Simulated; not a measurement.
**Site preference of a vacancy of Li in C(100)/Li2S(111) interface (159 atoms)**

Aim: make a vacancy of Li at several sites of C(100)/Li2S(111) interface (159 atoms), relax each, and compare their energies.

Program: an electronic-structure code. Level of theory: Kohn-Sham DFT, PBE, PAW (set soft_2), plane waves. Results are calculated unless marked as measured.

## Step 1: Set-up

The cell holds 159 atoms: 96 C, 21 S and 42 Li. Its edges and angles: a = 14.632 Å, b = 7.064 Å, c = 16.477 Å, α = 90.0°, β = 90.0°, γ = 104.0°. It derives from C and Li2S. Diamond-structure C(100), 3 repeat layers, 16 surface cells, strained -0.51 and -0.99 %; antifluorite-type Li2S(111), 3 layers, 7 cells, +0.51 and +1.01 %; outer planes 1.87 Å apart and 1.93 Å at the second interface of the periodic stack; not relaxed, displaced by a Gaussian of 0.02 Å. Regions: C, 96 atoms (96 C); Li2S, 63 atoms (21 S and 42 Li).

## Step 2: Single point at the start

The forces at the start show how far the geometry lies from a minimum of this functional.

File input.yaml:

```yaml
crystal:
  lattice:
    - [14.6324, 0.0, 0.0]
    - [-1.7049, 6.85476, 0.0]
    - [0.0, 0.0, 16.4769]
  atoms:
    - { symbol: C, position: [0.00113, 0.00125, 0.00124] }
    - { symbol: C, position: [0.94158, 0.34849, 0.05474] }
    - { symbol: C, position: [0.99909, 0.24854, 0.10772] }
    - { symbol: C, position: [0.9361, 0.09493, 0.16184] }
    - { symbol: C, position: [0.87774, 0.19141, 0.21786] }
    - { symbol: C, position: [0.06346, 0.15778, 0.27161] }
    - { symbol: C, position: [0.25126, 0.12117, 0.99886] }
    - { symbol: C, position: [0.18746, 0.46915, 0.05563] }
    - { symbol: C, position: [0.25175, 0.37823, 0.1071] }
    - { symbol: C, position: [0.18841, 0.2212, 0.16319] }
    - { symbol: C, position: [0.12663, 0.31907, 0.21632] }
    - { symbol: C, position: [0.31259, 0.28432, 0.2724] }
    - { symbol: C, position: [0.12587, 0.30909, 0.99952] }
    - { symbol: C, position: [0.06116, 0.65586, 0.05384] }
    - { symbol: C, position: [0.12764, 0.56368, 0.10773] }
    - { symbol: C, position: [0.06302, 0.41041, 0.16363] }
    - { symbol: C, position: [0.0, 0.49902, 0.21764] }
    - { symbol: C, position: [0.18825, 0.47002, 0.27232] }
    - { symbol: C, position: [0.00132, 0.50362, 0.00025] }
    - { symbol: C, position: [0.93794, 0.8465, 0.05305] }
    - { symbol: C, position: [0.00304, 0.7478, 0.11033] }
    - { symbol: C, position: [0.93731, 0.59531, 0.16465] }
    - { symbol: C, position: [0.87535, 0.68692, 0.21825] }
    - { symbol: C, position: [0.06357, 0.65627, 0.27243] }
    - { symbol: C, position: [0.62815, 0.06731, 0.0005] }
    - { symbol: C, position: [0.56255, 0.40807, 0.05584] }
    - { symbol: C, position: [0.62586, 0.31275, 0.1097] }
    - { symbol: C, position: [0.56249, 0.15528, 0.16331] }
    - { symbol: C, position: [0.50113, 0.25216, 0.21834] }
    - { symbol: C, position: [0.687, 0.22044, 0.27193] }
    - { symbol: C, position: [0.50027, 0.25193, 0.99896] }
    - { symbol: C, position: [0.43902, 0.5971, 0.05481] }
    [... 121 atom lines left out ...]
    - { symbol: S, position: [0.00441, 0.93246, 0.63364] }
    - { symbol: Li, position: [0.00393, 0.59551, 0.58421] }
    - { symbol: Li, position: [0.00327, 0.26416, 0.68271] }
    - { symbol: S, position: [0.00511, 0.26176, 0.83301] }
    - { symbol: Li, position: [0.00408, 0.9304, 0.78201] }
    - { symbol: Li, position: [0.00288, 0.59671, 0.88396] }
kpoints:
  mp_grid: { grid: [1, 2, 1] }
hamiltonian:
  xc: pbe
scf:
  occupations: { method: gaussian, width: 0.05 }
output:
  forces: true
```

Command:

```
$ dft run input.yaml --threads 4 --pin off --max-ram 15872MiB --backend cpu --events-out ev --progress --plain --runs-dir out
```

Numbers of over 12 decimals in the logs are rounded to 6 here.

Log:

```text
[...]
Pseudopotentials: kind: paw
Pseudopotential: C, paw, valence charge 4, recommended cutoff 420 eV (normal), C.paw
Pseudopotential: S, paw, valence charge 6, recommended cutoff 420 eV (normal), S.paw
Pseudopotential: Li, paw, valence charge 3, recommended cutoff 420 eV (normal), Li.paw
[... 5 lines on functional and potentials left out ...]
Crystal: 159 atoms, lattice volume = 1652.659 Å³
Basis set: ecut = 420 eV, 32283 PW (Γ), exchange–correlation on 200×96×240 points (8 copies of the dense FFT grid, shifted against one another)
Bands: 477, of which v1, the nominal top of the filled ones, is band 318 counted from 1 (317 counted from 0)
Symmetry: 1 space group operations
Space group: P1 (ITA 1), of the structure as read, at distance tolerance 1.2e-4 Å
k-points: 2
[... 7 lines on functional and potentials left out ...]
Initial density: superposition of atomic densities (neutral atoms: chi_scale 0, normalization atom), corrected by the library's trained network
Initial wavefunctions: pseudopotential atomic-orbital guess
[...]
SCF iter   1: F=—  HF=-51596.741701 eV  |F-HF|=—  |Δ(HF+E_count)|=         —  Δρ=1.41e-2  dr2=1.17e1  ethr=1.77e-3  ⟨swp⟩=5.0  Hψ=3820  notcnv=0  defer=250
preconditioner: auto → LDOS  [metal: Δε(μ)=0.017 eV  Ē_g=13.137 eV  σ=0.050 eV  W_gap=0.19  n_scr=352 (ndim 8)  ℏωp=21.5 eV  f_vac=0.011  D(μ)=60.47/eV (n_scr^D=460)  β→1.0]
[...]
SCF iter  14: F=—  HF=-51595.599188 eV  |F-HF|=—  |Δ(HF+E_count)|=   6.28e-8  Δρ=2.40e-6  dr2=1.84e-7  ethr=1.23e-10  ⟨swp⟩=2.0  Hψ=1086  notcnv=0  defer=296
SCF iter  15: F=-51595.599188 eV  HF=-51595.599188 eV  |F-HF|=3.56e-8  |Δ(HF+E_count)|=   9.76e-9  Δρ=1.20e-6  dr2=4.55e-8  ethr=1.57e-11  ⟨swp⟩=4.0  Hψ=2134  notcnv=0
SCF 1 converged in 15 iterations: F = -51595.599188 eV  dr2 = 4.55e-8
[...]
SCF converged after 15 iterations
Free energy (F): -51595.599188 eV
Harris-Foulkes:  -51595.599188 eV  (|F-HF|=3.56e-8)
Internal energy: -51595.529601 eV  (E = F + TS)
E sigma→0 (E₀):  -51595.564394 eV
Entropy (-TS):   -0.069587 eV (-0.438 meV/atom)
Fermi energy:    5.517717 eV
--- Per-component energies (eV) ---
[...]
Σ components = -51595.599188   (vs F -51595.599188, Δ=0.00e0)
--- Forces (eV/Å), atoms counted from 1 ---
  atom   1  C      0.11969229    -0.08253267     1.60901390
  atom   2  C     -1.76994316    -0.59684470    -2.57755647
  atom   3  C      0.93598913     1.06274124     1.10403572
  atom   4  C      1.79094706     0.56876927     0.59988350
[...]
atom 159  Li    -0.04048664    -0.06392587    -0.13722912
  max |Σ_I F_I| component: 3.06e-4 eV/Å
```

It took 62 s on 4 threads of AMD EPYC 9R14 (Zen 4), shared host; peak memory 7.5 GiB; 3.7 min of CPU time.

Reading the cycles: dr2 is the Hartree energy of the density residual (eV), the measure of convergence; HF is the Harris–Foulkes estimate of the energy, which meets the free energy F at convergence.

The r.m.s. force at the start is 1.0 eV/Å.

## Step 3: Relaxation

With the cell held, the atoms are moved downhill towards a nearby minimum.

File input.yaml:

```yaml
crystal:
  lattice:
    - [14.6324, 0.0, 0.0]
    - [-1.7049, 6.85476, 0.0]
    - [0.0, 0.0, 16.4769]
  atoms:
    [... the 159 atom lines of step 2 ...]
kpoints:
  mp_grid: { grid: [1, 2, 1] }
hamiltonian:
  xc: pbe
scf:
  occupations: { method: gaussian, width: 0.05 }
output:
  forces: true
relax:
  f_tol: 0.05
  max_steps: 120
```

Log:

```text
[...]
Crystal: 159 atoms, lattice volume = 1652.659 Å³
Basis set: ecut = 420 eV, 32283 PW (Γ), exchange–correlation on 200×96×240 points (8 copies of the dense FFT grid, shifted against one another)
Bands: 477, of which v1, the nominal top of the filled ones, is band 318 counted from 1 (317 counted from 0)
Symmetry: 1 space group operations
[...]
k-points: 2
[...]
SCF iter   1: F=—  HF=-51596.741701 eV  |F-HF|=—  |Δ(HF+E_count)|=         —  Δρ=1.41e-2  dr2=1.17e1  ethr=1.77e-3  ⟨swp⟩=5.0  Hψ=3820  notcnv=0  defer=250
[...]
SCF iter  10: F=—  HF=-51595.599195 eV  |F-HF|=—  |Δ(HF+E_count)|=   1.32e-5  Δρ=4.23e-5  dr2=6.77e-5  ethr=3.17e-8  ⟨swp⟩=2.0  Hψ=868  notcnv=0  defer=296
SCF iter  11: F=-51595.599178 eV  HF=-51595.599189 eV  |F-HF|=1.15e-5  |Δ(HF+E_count)|=   5.77e-6  Δρ=1.87e-5  dr2=1.35e-5  ethr=9.83e-9  ⟨swp⟩=3.0  Hψ=2028  notcnv=0
SCF 1 converged in 11 iterations: F = -51595.599178 eV  dr2 = 1.35e-5
[...]
relax step   1: F+E_penalty+E_count = -51595.59917776 eV  Δ(F+E_penalty+E_count) = +0.000e0 eV  max|allowed force component| = 3.532e0 eV/Å  Δτ_max = 0.0000 Å  (11 SCF iters, dr2 threshold 6.25e-5 eV, accepted)
[...]
relax step   2: F+E_penalty+E_count = -51601.10830195 eV  Δ(F+E_penalty+E_count) = -5.509e0 eV  max|allowed force component| = 1.878e0 eV/Å  Δτ_max = 0.1938 Å  (7 SCF iters, dr2 threshold 1.00e-4 eV, accepted)
[...]
relax step   3: F+E_penalty+E_count = -51605.25984135 eV  Δ(F+E_penalty+E_count) = -4.152e0 eV  max|allowed force component| = 2.030e0 eV/Å  Δτ_max = 0.2000 Å  (10 SCF iters, dr2 threshold 1.00e-4 eV, accepted)
relax step   4: F+E_penalty+E_count = -51612.68794258 eV  Δ(F+E_penalty+E_count) = -7.428e0 eV  max|allowed force component| = 2.834e0 eV/Å  Δτ_max = 0.2000 Å  (11 SCF iters, dr2 threshold 1.00e-4 eV, accepted)
relax step   5: F+E_penalty+E_count = -51622.16038306 eV  Δ(F+E_penalty+E_count) = -9.472e0 eV  max|allowed force component| = 3.065e0 eV/Å  Δτ_max = 0.1948 Å  (11 SCF iters, dr2 threshold 1.00e-4 eV, accepted)
relax step   6: F+E_penalty+E_count = -51627.82414859 eV  Δ(F+E_penalty+E_count) = -5.664e0 eV  max|allowed force component| = 7.781e0 eV/Å  Δτ_max = 0.1902 Å  (11 SCF iters, dr2 threshold 1.00e-4 eV, accepted)
relax step   7: F+E_penalty+E_count = -51632.08950537 eV  Δ(F+E_penalty+E_count) = -4.265e0 eV  max|allowed force component| = 3.361e0 eV/Å  Δτ_max = 0.1954 Å  (10 SCF iters, dr2 threshold 1.00e-4 eV, accepted)
relax step   8: F+E_penalty+E_count = -51633.73658483 eV  Δ(F+E_penalty+E_count) = -1.647e0 eV  max|allowed force component| = 1.475e0 eV/Å  Δτ_max = 0.1894 Å  (9 SCF iters, dr2 threshold 1.00e-4 eV, accepted)
relax step   9: F+E_penalty+E_count = -51634.39274410 eV  Δ(F+E_penalty+E_count) = -6.562e-1 eV  max|allowed force component| = 1.174e0 eV/Å  Δτ_max = 0.2000 Å  (10 SCF iters, dr2 threshold 1.00e-4 eV, accepted)
relax step  10: F+E_penalty+E_count = -51635.05475095 eV  Δ(F+E_penalty+E_count) = -6.620e-1 eV  max|allowed force component| = 1.246e0 eV/Å  Δτ_max = 0.1901 Å  (10 SCF iters, dr2 threshold 1.00e-4 eV, accepted)
relax step  11: F+E_penalty+E_count = -51635.40069391 eV  Δ(F+E_penalty+E_count) = -3.459e-1 eV  max|allowed force component| = 1.284e0 eV/Å  Δτ_max = 0.1944 Å  (10 SCF iters, dr2 threshold 1.00e-4 eV, accepted)
relax step  12: F+E_penalty+E_count = -51635.69470217 eV  Δ(F+E_penalty+E_count) = -2.940e-1 eV  max|allowed force component| = 5.662e-1 eV/Å  Δτ_max = 0.0928 Å  (8 SCF iters, dr2 threshold 1.00e-4 eV, accepted)
relax step  13: F+E_penalty+E_count = -51635.84353429 eV  Δ(F+E_penalty+E_count) = -1.488e-1 eV  max|allowed force component| = 3.530e-1 eV/Å  Δτ_max = 0.1516 Å  (9 SCF iters, dr2 threshold 6.24e-5 eV, accepted)
relax step  14: F+E_penalty+E_count = -51635.86950976 eV  Δ(F+E_penalty+E_count) = -2.598e-2 eV  max|allowed force component| = 1.665e-1 eV/Å  Δτ_max = 0.0390 Å  (7 SCF iters, dr2 threshold 2.42e-5 eV, accepted)
relax step  15: F+E_penalty+E_count = -51635.87866165 eV  Δ(F+E_penalty+E_count) = -9.152e-3 eV  max|allowed force component| = 6.039e-2 eV/Å  Δτ_max = 0.0222 Å  (8 SCF iters, dr2 threshold 6.17e-6 eV, accepted)
[...]
relax step  16: F+E_penalty+E_count = -51635.88291915 eV  Δ(F+E_penalty+E_count) = -4.257e-3 eV  max|allowed force component| = 3.260e-2 eV/Å  Δτ_max = 0.0221 Å  (12 SCF iters, accepted)
SCF converged after 12 iterations
Free energy (F): -51635.882919 eV
[...]
Internal energy: -51635.859623 eV  (E = F + TS)
E sigma→0 (E₀):  -51635.871271 eV
Entropy (-TS):   -0.023296 eV (-0.147 meV/atom)
Fermi energy:    6.067282 eV
[...]
Σ components = -51635.882919   (vs F -51635.882919, Δ=0.00e0)
--- Forces (eV/Å), atoms counted from 1 ---
  atom   1  C      0.00091824    -0.00589840    -0.00370105
  atom   2  C     -0.00719743     0.00349986    -0.00111086
  atom   3  C      0.00228073    -0.00192086    -0.00386060
  atom   4  C      0.00400547    -0.00855505    -0.00153128
[...]
atom 159  Li    -0.00431187    -0.00020656     0.00141651
  max |Σ_I F_I| component: 2.74e-4 eV/Å
--- Relaxed structure (16 steps of the walk, 16 accepted, 0 SCFs on fresh bases) ---
  F+E_penalty+E_count = -51635.88291915 eV   max|allowed force component| = 3.260e-2 eV/Å
  atoms:
    - { symbol: C, position: [-0.00171328, 0.00211223, -0.0044236] }
    - { symbol: C, position: [0.944288, 0.338084, 0.056896] }
    - { symbol: C, position: [1.003648, 0.238975, 0.110832] }
    - { symbol: C, position: [0.947476, 0.087554, 0.160238] }
[...]
- { symbol: Li, position: [0.016252, 0.591094, 0.885340] }
```

The job ended after 7.8 min (4 threads; peak memory 7.6 GiB; 30 min of CPU time).

The relaxation converged after 16 steps, 40.3 eV below its start, with a largest force component of 0.033 eV/Å.

## Step 4: Single point at the relaxed geometry

The electronic structure is read at the final geometry, in a run of its own.

File input.yaml:

```yaml
crystal:
  lattice:
    - [14.6324, 0.0, 0.0]
    - [-1.7049, 6.85476, 0.0]
    - [0.0, 0.0, 16.4769]
  atoms:
    - { symbol: C, position: [0.99829, 0.00211, 0.99558] }
    - { symbol: C, position: [0.94429, 0.33808, 0.0569] }
    - { symbol: C, position: [0.00365, 0.23898, 0.11083] }
    - { symbol: C, position: [0.94748, 0.08755, 0.16024] }
    - { symbol: C, position: [0.88753, 0.18101, 0.22501] }
    - { symbol: C, position: [0.09336, 0.10535, 0.25631] }
    [... 147 atom lines left out ...]
    - { symbol: S, position: [0.9941, 0.94744, 0.6328] }
    - { symbol: Li, position: [0.00161, 0.62416, 0.58162] }
    - { symbol: Li, position: [0.99934, 0.29225, 0.67315] }
    - { symbol: S, position: [0.003, 0.2858, 0.81462] }
    - { symbol: Li, position: [0.01349, 0.96892, 0.77396] }
    - { symbol: Li, position: [0.01625, 0.59109, 0.88534] }
kpoints:
  mp_grid: { grid: [1, 2, 1] }
hamiltonian:
  xc: pbe
scf:
  occupations: { method: gaussian, width: 0.05 }
output:
  forces: true
  stress: true
  populations: true
  dos:
    method: { smearing: { sigma: 0.1 } }
    de: 0.1
    projected:
      site_lists:
        C: [C]
        Li: [Li]
        S: [S]
        Li2S: [96, 97, 98, 99, 100, 101, 102, 103, 104, 105, 106, 107, 108, 109, 110, 111, 112, 113, 114, 115, 116, 117, 118, 119, 120, 121, 122, 123, 124, 125, 126, 127, 128, 129, 130, 131, 132, 133, 134, 135, 136, 137, 138, 139, 140, 141, 142, 143, 144, 145, 146, 147, 148, 149, 150, 151, 152, 153, 154, 155, 156, 157, 158]
  eigenvalues: true
  write_density: true
  write_potential: true
  volumetric_format: npy
  elf: true
```

Log:

```text
[...]
Crystal: 159 atoms, lattice volume = 1652.659 Å³
Basis set: ecut = 420 eV, 32283 PW (Γ), exchange–correlation on 200×96×240 points (8 copies of the dense FFT grid, shifted against one another)
Bands: 477, of which v1, the nominal top of the filled ones, is band 318 counted from 1 (317 counted from 0)
Symmetry: 1 space group operations
[...]
k-points: 2
[...]
SCF iter   1: F=—  HF=-51636.755910 eV  |F-HF|=—  |Δ(HF+E_count)|=         —  Δρ=1.10e-2  dr2=4.90e0  ethr=1.77e-3  ⟨swp⟩=6.0  Hψ=4252  notcnv=0  defer=272
[...]
SCF iter  16: F=-51635.882917 eV  HF=-51635.882917 eV  |F-HF|=3.66e-8  |Δ(HF+E_count)|=   7.39e-9  Δρ=1.33e-6  dr2=4.88e-8  ethr=1.57e-11  ⟨swp⟩=23.5  Hψ=8794  notcnv=0
SCF 1 converged in 16 iterations: F = -51635.882917 eV  dr2 = 4.88e-8
[...]
SCF converged after 16 iterations
Free energy (F): -51635.882917 eV
[...]
Internal energy: -51635.859637 eV  (E = F + TS)
E sigma→0 (E₀):  -51635.871277 eV
Entropy (-TS):   -0.023280 eV (-0.146 meV/atom)
Fermi energy:    6.067255 eV
[...]
--- Forces (eV/Å), atoms counted from 1 ---
  atom   1  C      0.00047100    -0.00603185    -0.00407509
  atom   2  C     -0.00975501     0.00390540    -0.00323475
  atom   3  C      0.00202177    -0.00504310    -0.00100127
  atom   4  C      0.00114403    -0.00724660    -0.00284940
  atom   5  C     -0.00857408     0.00555859     0.00053819
  atom   6  C      0.02827251    -0.01377336     0.00540057
  atom   7  C     -0.00961284     0.00909300    -0.00202731
  atom   8  C     -0.01143157     0.00579425     0.00823148
  atom   9  C     -0.00099730    -0.01131965    -0.00546697
  atom  10  C      0.00013039     0.00192903    -0.00166721
  atom  11  C      0.01775767    -0.01601152     0.00721379
  atom  12  C     -0.01224668     0.00878511    -0.01058719
  atom  13  C      0.03167265    -0.01832454    -0.02090209
  atom  14  C      0.01172811     0.00255790     0.01195477
[...]
atom 158  Li    -0.00042832     0.00084141    -0.00268257
  atom 159  Li    -0.00434634    -0.00001178     0.00157672
  max |Σ_I F_I| component: 1.21e-4 eV/Å
--- Stress (GPa, compression-positive) ---
        0.894028       2.938637      -0.376780
        2.938639       6.920102       0.390445
       -0.376780       0.390444       3.229252
  P = ⅓ Tr σ = 3.6811 GPa (36.811 kbar)
--- Band table (eV) ---
[...]
--- Löwdin populations: 159 sites ---
  site symbol       q [e]
     0      C      4.3496
     1      C      3.9714
     2      C      3.9363
[...]
158     Li      2.3286
  spilling = 0.008292 (of n_electrons = 636.000000)
```

The job ended after 2.2 min (4 threads; peak memory 7.5 GiB).

Numbers from this run:

* free energy: -51635.8829 eV
* free energy per atom: -324.7540 eV/atom
* SCF cycles: 16
* pressure: 3.681 GPa
* r.m.s. force component: 0.00789 eV/Å
* longest force: 0.04214 eV/Å
* Fermi energy: 6.067 eV
* levels partly filled by over 2 per cent: 3
* spilling of the projection: 0.008292

[end of part 1 of 3]

[Logs are printed without paths, hosts, clocks, repeated set-up lines and the standing remarks that a program may print on its own settings, such as how far it seeks lower states.]

[Hosts, paths, dates, database ids (printed as entryN), source tags and the programs' standing remarks are cut or masked in the printed files.]
